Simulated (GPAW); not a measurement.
**TlSe (GaSe-type monolayer): G0W0 on several meshes in GPAW**

How does the mesh move the gap of TlSe (GaSe-type monolayer)?

Main program and level: GPAW 26.7.0; LDA and many-body steps on it, plane waves.

**1. The structure**

The cell holds 4 atoms: 2 Tl and 2 Se. Cell: a = 4.047 Å, b = 4.047 Å, c = 16.100 Å, α = 90.0°, β = 90.0°, γ = 120.0°. Vacuum lies along c.

Structure file:

```xyz
4
Lattice="4.0468 0.0000 0.0000 -2.0234 3.5046 0.0000 0.0000 0.0000 16.1000" Properties=species:S:1:pos:R:3
Tl    0.0000    2.3364    9.4386
Tl    0.0000    2.3364    6.6614
Se    2.0234    1.1682   10.7440
Se    2.0234    1.1682    5.3560
```

The structure was relaxed with LDA. The runs that relaxed it are not among those shown. Spin-orbit coupling is left out unless a step names it.

**2. Empty states on the mesh, 6×6×1 mesh, 250 bands**

This step: GPAW 26.7.0; DFT, LDA, plane waves, PAW.

The sums over transitions need many empty states on a uniform mesh; this step solves for them.

run.py reads:

```python
import json
import numpy as np
from gpaw.mpi import world
from gpaw import GPAW

calc = GPAW('gs.gpw').fixed_density(kpts={'size': (6, 6, 1), 'gamma': True},
    nbands=291,
    convergence={'bands': 250},
    txt='nscf.txt')
calc.write('full.gpw', mode='all')
res = {}
kpts = calc.get_ibz_k_points()
res['kpts'] = kpts
res['eigenvalues'] = [calc.get_eigenvalues(kpt=k) for k in range(len(kpts))]
res['n_electrons'] = calc.get_number_of_electrons()

if world.rank == 0:
    with open('result.json', 'w') as f:
        json.dump(res, f, default=lambda x: x.tolist())
```

Command:

```
$ mpirun -n 8 gpaw python run.py
```

Numbers of over 12 decimals in the logs are rounded to 6 here.

The log of the run:

```text
Diagonalizing LCAO Hamiltonian
Converting LCAO to pw mode
convergence criteria:
- Maximum integral of absolute [eigenst]ate change: 4e-08 eV^2 / valence electron
maximum number of iterations: 100

SCF iterations
|iter     |     time |      energy | eigst |  dens |
|iter:   1|  |             | +4.24 |       |
|iter:   2|  |             | +3.05 |       |
|iter:   3|  |             | +1.95 |       |
[...]
|iter:  18|  |             | -7.01 |       |
|iter:  19|  |             | -7.25 |       |
|iter:  20|  |             | -7.55c|       |
SCF steps: 20
  __  _  _
 | _ |_)|_||  |
 |__||  | ||/\| - 26.7.0

Input parameters:
  mode=PW(ecut=450.000000),
  convergence={'bands': 250},
  gpts=array([20, 20, 80]),
  kpts=MonkhorstPack(size=(6, 6, 1), gamma=True),
  maxiter=100,
  nbands=291,
  occupations=Occupations(name='fermi-dirac', width=0.001, fixmagmom=False),
  parallel={},
  xc=XC(name='LDA')
# Writing to full.gpw (mode='all')
  [... matrices ...]

timing:  # [seconds]
  Total: 0.207  # ━━━━━━━━━━━━━━━━━━━━━━━━━━━━━━━━━━━━━━━━━━━━━━━━━━━━━━━━━━━
```

The job ended after 2 min (8 MPI ranks of Arm Neoverse N1, shared host; peak memory 1.8 GiB).

Numbers from this step:

```yaml
gap: 0.8763 eV
k_of_the_valence_top: 0.1667, 0, 0
k_of_the_conduction_bottom: 0, 0, 0
least_direct_gap: 0.9474 eV
k_points_computed: 7
lowest_point_of_the_top_converged_band_above_the_valence_top: 56.0221 eV
```

On this mesh the gap is 0.876 eV.

**3. 6×6×1**

G0W0 replaces the xc potential by the self-energy, built once from these orbitals. Only a window of levels is corrected, while the sums run over the empty bands that the input names.

This step: G0W0 on LDA, plane waves, PAW.

run.py reads:

```python
import json
import numpy as np
from gpaw.mpi import world
from gpaw.response.g0w0 import G0W0

gw = G0W0('full.gpw',
    filename='gw',
    kpts=[0, 1],
    bands=(17, 21),
    ecut=18,
    nbands=39,
    truncation='2D',
    integrate_gamma='sphere',
    q0_correction=True,
    frequencies={'type': 'nonlinear', 'domega0': 0.15, 'omega2': 15.0},
    eta=0.1,
    nblocksmax=True)
gw.calculate()
res = {mode: {k: v for k, v in r.items() if k != 'sigma_eskwn'}
       for mode, r in gw.all_results.items()}

if world.rank == 0:
    with open('result.json', 'w') as f:
        json.dump(res, f, default=lambda x: x.tolist())
```

Command:

```
$ mpirun -n 8 gpaw python run.py
```

The log of the run:

```text
Using integrator: PointIntegrator
NonLinearFrequencyDescriptor(from 0.000 to 26.047 eV, 102 points)
Nonperiodic BCs:  [False False  True]
Using integrator: PointIntegrator
NonLinearFrequencyDescriptor(from 0.000 to 26.047 eV, 102 points)
Nonperiodic BCs:  [False False  True]
Applying analytical 2D correction to W:
    Evaluating Gamma point contribution to W on a 25x25x1 grid
  ___  _ _ _
 |   || | | |
 | | || | | |
 |__ ||_____|
 |___|

BZ k-points: Symmetries present (total): 12

  [... matrices ...]
36 k-points: 6 x 6 x 1 Monkhorst-Pack grid + [1/12,1/12,0.000000]
7 k-points in the irreducible part of the Brillouin zone
       k-points in crystal coordinates                weights
   0:     0.00000000    0.00000000    0.00000000          1/36
   1:     0.16666667    0.00000000    0.00000000          6/36
   2:     0.33333333   -0.16666667    0.00000000          6/36
   3:     0.33333333    0.00000000    0.00000000          6/36
   4:     0.33333333    0.33333333    0.00000000          2/36
   5:     0.50000000    0.33333333    0.00000000         12/36
   6:     0.50000000    0.50000000    0.00000000          3/36

Distributing spins, k-points and bands (1 x 2 x 4) over 2 processes
Number of blocks: 4

Quasi particle states:
k-points (IBZ indices): [0, 1]
Band range: (17, 21)
  [... matrices ...]
Computational parameters:
Plane wave cut-off: 18 eV
Number of bands: 39
Coulomb cutoff: 2D
Broadening: 0.1 eV

fxc modes: GW
Kernel: RPA
Using full-frequency real axis integration
Summing all q:

Calculating screened Coulomb potential
2D Coulomb truncation
NonLinearFrequencyDescriptor(from 0.000 to 26.047 eV, 102 points)
Removing empty qpoint cache files...

Calculating chi0 body with:
    Ground state adapter containing:
    Number of spins: 1
    Number of kpoints: 36
    Number of irreducible kpoints: 7
    Number of completely occupied states: 19
    Number of partially occupied states: 19
    Occupied states memory: 9.27734375 M / cpu

    Linear response parametrization:
    q_c: [1.3877787807814457e-17, 1.3877787807814457e-17, 0.0]
    Number of frequency points: 102
    Planewave cutoff: 18.0
    Number of bands: 39
    Number of planewaves: 53
    Broadening (eta): 0.1
    comm.size: 8
    kncomm.size: 2
    blockcomm.size: 4

    Memory estimate of potentially large arrays:
        chi0_wGG: 1.092979 M / cpu
Integrating chi0 body.

Symmetries of q_c:
    Direct symmetries (Uq -> q): 12
    Indirect symmetries (TUq -> q): 12
In total 24 allowed symmetries.

  [... matrices ...]
7 groups of equivalent kpoints. 80.555556% reduction.

Integral kind: spectral function
Integrating chi0 head and wings.

Symmetries of q_c:
    Direct symmetries (Uq -> q): 12
    Indirect symmetries (TUq -> q): 12
In total 24 allowed symmetries.

  [... matrices ...]
7 groups of equivalent kpoints. 80.555556% reduction.

Integral kind: spectral function wings

Calculating chi0 body with:
    Ground state adapter containing:
    Number of spins: 1
    Number of kpoints: 36
    Number of irreducible kpoints: 7
    Number of completely occupied states: 19
    Number of partially occupied states: 19
[... the further q-points ...]

Results:
f:      Occupation numbers
eps:     KS-eigenvalues [eV]
vxc:     KS vxc [eV]
exx:     Exact exchange [eV]
sigma:   Self-energies [eV]
dsigma:  Self-energy derivatives
Z:       Renormalization factors
qp:      QP-energies [eV]

k-point 0 (0): (0.000, 0.000, 0.000)                GW
band       f     eps     vxc     exx   sigma  dsigma       Z      qp
                                                                   GW
  17   1.000  -1.042 -16.516 -18.291   2.439  -0.386   0.722  -0.563
  18   1.000  -0.909 -14.151 -15.692   1.940  -0.380   0.725  -0.621
  19   0.000   0.038 -14.432 -11.557  -0.911  -0.339   0.747   1.506
  20   0.000   1.587 -12.948  -8.901  -1.865  -0.308   0.765   3.255

k-point 1 (1): (0.167, 0.000, 0.000)                GW
band       f     eps     vxc     exx   sigma  dsigma       Z      qp
                                                                   GW
  17   1.000  -1.317 -16.215 -18.120   2.509  -0.389   0.720  -0.882
  18   1.000  -0.838 -14.496 -16.031   2.026  -0.371   0.729  -0.480
  19   0.000   0.920 -15.758 -12.378  -1.077  -0.355   0.738   2.621
  20   0.000   2.414 -12.899  -8.640  -2.048  -0.333   0.750   4.072
```

Elapsed: 23 s, on 8 MPI ranks; peak memory 2.9 GiB; 3 min of CPU time.

Numbers from this step:

```
G0W0 gap on the points computed              : 1.986 eV
least direct G0W0 gap on the computed points : 2.068 eV
Z at the valence top                         : 0.7295
Z at the conduction bottom                   : 0.7470
starting gap on the mesh                     : 0.8763 eV
k of the valence top                         : 0.1667, 0, 0
k of the conduction bottom                   : 0, 0, 0
```

The gap on the mesh goes from 0.88 eV to 1.99 eV, a correction of +1.11 eV.

**4. Empty states on the mesh, 9×9×1 mesh, 49 bands**

This step: DFT, LDA, plane waves, PAW.

run.py reads:

```python
import json
import numpy as np
from gpaw.mpi import world
from gpaw import GPAW

calc = GPAW('gs.gpw').fixed_density(kpts={'size': (9, 9, 1), 'gamma': True},
    nbands=57,
    convergence={'bands': 49},
    txt='nscf.txt')
calc.write('full.gpw', mode='all')
res = {}
kpts = calc.get_ibz_k_points()
res['kpts'] = kpts
res['eigenvalues'] = [calc.get_eigenvalues(kpt=k) for k in range(len(kpts))]
res['n_electrons'] = calc.get_number_of_electrons()

if world.rank == 0:
    with open('result.json', 'w') as f:
        json.dump(res, f, default=lambda x: x.tolist())
```

Command:

```
$ mpirun -n 8 gpaw python run.py
```

The log of the run:

```text
Diagonalizing LCAO Hamiltonian
Converting LCAO to pw mode
convergence criteria:
- Maximum integral of absolute [eigenst]ate change: 4e-08 eV^2 / valence electron
maximum number of iterations: 100

SCF iterations
|iter     |     time |      energy | eigst |  dens |
|iter:   1|  |             | +3.17 |       |
|iter:   2|  |             | +1.80 |       |
|iter:   3|  |             | +0.92 |       |
[...]
|iter:  11|  |             | -6.53 |       |
|iter:  12|  |             | -7.17 |       |
|iter:  13|  |             | -7.72c|       |
SCF steps: 13
  __  _  _
 | _ |_)|_||  |
 |__||  | ||/\| - 26.7.0

Input parameters:
  mode=PW(ecut=450.000000),
  convergence={'bands': 49},
  gpts=array([20, 20, 80]),
  kpts=MonkhorstPack(size=(9, 9, 1), gamma=True),
  maxiter=100,
  nbands=57,
  occupations=Occupations(name='fermi-dirac', width=0.001, fixmagmom=False),
  parallel={},
  xc=XC(name='LDA')
# Writing to full.gpw (mode='all')
  [... matrices ...]

timing:  # [seconds]
  Total: 0.125  # ━━━━━━━━━━━━━━━━━━━━━━━━━━━━━━━━━━━━━━━━━━━━━━━━━━━━━━━━━━━
```

The job ended after 17 s (8 MPI ranks; peak memory 1.5 GiB).

This step gave:

```
gap                                                           : 0.8740 eV
k of the valence top                                          : 0.1111, 0, 0
k of the conduction bottom                                    : 0, 0, 0
least direct gap                                              : 0.9474 eV
k points computed                                             : 12
lowest point of the top converged band, above the valence top : 15.54 eV
```

On this mesh the gap is 0.874 eV.

**5. 9×9×1**

This step: G0W0 on LDA, plane waves, PAW.

run.py reads:

```python
import json
import numpy as np
from gpaw.mpi import world
from gpaw.response.g0w0 import G0W0

gw = G0W0('full.gpw',
    filename='gw',
    kpts=[0, 1],
    bands=(17, 21),
    ecut=18,
    nbands=39,
    truncation='2D',
    integrate_gamma='sphere',
    q0_correction=True,
    frequencies={'type': 'nonlinear', 'domega0': 0.15, 'omega2': 15.0},
    eta=0.1,
    nblocksmax=True)
gw.calculate()
res = {mode: {k: v for k, v in r.items() if k != 'sigma_eskwn'}
       for mode, r in gw.all_results.items()}

if world.rank == 0:
    with open('result.json', 'w') as f:
        json.dump(res, f, default=lambda x: x.tolist())
```

Command:

```
$ mpirun -n 8 gpaw python run.py
```

The log of the run:

```text
Using integrator: PointIntegrator
NonLinearFrequencyDescriptor(from 0.000 to 26.047 eV, 102 points)
Nonperiodic BCs:  [False False  True]
Using integrator: PointIntegrator
NonLinearFrequencyDescriptor(from 0.000 to 26.047 eV, 102 points)
Nonperiodic BCs:  [False False  True]
Applying analytical 2D correction to W:
    Evaluating Gamma point contribution to W on a 17x17x1 grid
  ___  _ _ _
 |   || | | |
 | | || | | |
 |__ ||_____|
 |___|

BZ k-points: Symmetries present (total): 12

  [... matrices ...]
81 k-points: 9 x 9 x 1 Monkhorst-Pack grid
12 k-points in the irreducible part of the Brillouin zone
       k-points in crystal coordinates                weights
   0:     0.00000000    0.00000000    0.00000000          1/81
   1:     0.11111111    0.00000000    0.00000000          6/81
   2:     0.22222222   -0.11111111    0.00000000          6/81
[...]
9:     0.44444444    0.00000000    0.00000000          6/81
          ...
  11:     0.44444444    0.44444444    0.00000000          6/81

Distributing spins, k-points and bands (1 x 2 x 4) over 2 processes
Number of blocks: 4

Quasi particle states:
k-points (IBZ indices): [0, 1]
Band range: (17, 21)
  [... matrices ...]
Computational parameters:
Plane wave cut-off: 18 eV
Number of bands: 39
Coulomb cutoff: 2D
Broadening: 0.1 eV

fxc modes: GW
Kernel: RPA
Using full-frequency real axis integration
Summing all q:

Calculating screened Coulomb potential
2D Coulomb truncation
NonLinearFrequencyDescriptor(from 0.000 to 26.047 eV, 102 points)
Removing empty qpoint cache files...

Calculating chi0 body with:
    Ground state adapter containing:
    Number of spins: 1
    Number of kpoints: 81
    Number of irreducible kpoints: 12
    Number of completely occupied states: 19
[...]
q_c: [0.0, 0.0, 0.0]
    Number of frequency points: 102
    Planewave cutoff: 18.0
    Number of bands: 39
    Number of planewaves: 53
    Broadening (eta): 0.1
    comm.size: 8
    kncomm.size: 2
    blockcomm.size: 4

    Memory estimate of potentially large arrays:
        chi0_wGG: 1.092979 M / cpu
Integrating chi0 body.

Symmetries of q_c:
    Direct symmetries (Uq -> q): 12
    Indirect symmetries (TUq -> q): 12
In total 24 allowed symmetries.

  [... matrices ...]
12 groups of equivalent kpoints. 85.185185% reduction.

Integral kind: spectral function
Integrating chi0 head and wings.

Symmetries of q_c:
    Direct symmetries (Uq -> q): 12
    Indirect symmetries (TUq -> q): 12
In total 24 allowed symmetries.

  [... matrices ...]
12 groups of equivalent kpoints. 85.185185% reduction.

Integral kind: spectral function wings

Calculating chi0 body with:
    Ground state adapter containing:
    Number of spins: 1
    Number of kpoints: 81
    Number of irreducible kpoints: 12
    Number of completely occupied states: 19
    Number of partially occupied states: 19
    Occupied states memory: 9.27734375 M / cpu

[... the further q-points ...]

Results:
f:      Occupation numbers
eps:     KS-eigenvalues [eV]
vxc:     KS vxc [eV]
exx:     Exact exchange [eV]
sigma:   Self-energies [eV]
dsigma:  Self-energy derivatives
Z:       Renormalization factors
qp:      QP-energies [eV]

k-point 0 (0): (0.000, 0.000, 0.000)                GW
band       f     eps     vxc     exx   sigma  dsigma       Z      qp
                                                                   GW
  17   1.000  -1.042 -16.516 -18.225   2.346  -0.363   0.734  -0.575
  18   1.000  -0.909 -14.151 -15.710   1.964  -0.371   0.730  -0.614
  19   0.000   0.038 -14.432 -11.656  -0.811  -0.318   0.758   1.529
[...]
k-point 1 (1): (0.111, 0.000, 0.000)                GW
band       f     eps     vxc     exx   sigma  dsigma       Z      qp
                                                                   GW
[...]
19   0.000   0.621 -15.429 -12.373  -0.873  -0.329   0.752   2.264
  20   0.000   2.213 -13.643  -9.453  -1.845  -0.310   0.763   4.004
```

Elapsed: 58 s, on 8 MPI ranks; peak memory 3.5 GiB; 7.8 min of CPU time.

This step gave:

```yaml
g0w0_gap_on_the_points_computed: 2.030 eV
least_direct_g0w0_gap_on_the_computed_points: 2.104 eV
z_at_the_valence_top: 0.7350
z_at_the_conduction_bottom: 0.7585
starting_gap_on_the_mesh: 0.8740 eV
k_of_the_valence_top: 0.1111, 0, 0
k_of_the_conduction_bottom: 0, 0, 0
```

Against G0W0 in GPAW (6×6×1 mesh, 39 bands, screening to 18 eV, full frequency, Hilbert transform), the gap moves by +0.045 eV.

**6. The runs together**

Times are wall times on 8 MPI ranks of Arm Neoverse N1, shared host, good to a factor of about two.

```tsv
run	mesh	bands	screening cutoff (eV)	DFT gap (eV)	gap on the mesh (eV)	direct (eV)	time
6×6×1	6×6×1	39	18	0.876	1.986	2.068	23 s
9×9×1	9×9×1	39	18	0.874	2.030	2.104	58 s
```

**7. Outcome**

* 6×6×1: 1.986 eV
* 9×9×1: 2.030 eV
* known limits: not at the basis limit; no spin-orbit coupling

**Reading.** 9×9×1: +0.045 eV against 6×6×1. Bands and cutoff are finite, so the gap is not at the basis limit. The miss can reach some tenths of an eV and take either sign; the mesh is an error of its own. These stock PAW sets were not made for GW; the filled d or f shell of Se lies in the frozen core, which bears on start and correction. In the G0W0 runs levels were corrected at 2 k points alone, so a gap called «on the mesh» is the least over those, and an edge elsewhere would be missed. Mesh or cutoff lie under what a gap needs, so these runs test behaviour and cost; their gaps are not to be quoted. Where an edge is built on 6p states of lead, bismuth or thallium, scalar-relativistic gaps usually stand too wide, by a few tenths to over one eV. The many-body steps are scalar-relativistic: spin-orbit coupling is not in them.

[Paths, hosts, dates, memory and timing lines, banners, echoed tables and standing remarks are left out of the program output.]

[Logs are printed without paths, hosts, clocks, repeated set-up lines and the standing remarks that a program may print on its own settings, such as how far it seeks lower states.]

[Runs of the session that timed out or met a known fault of the program may be left out.]

[Hosts, paths, dates, database ids (printed as entryN), source tags and the programs' standing remarks are cut or masked in the printed files.]
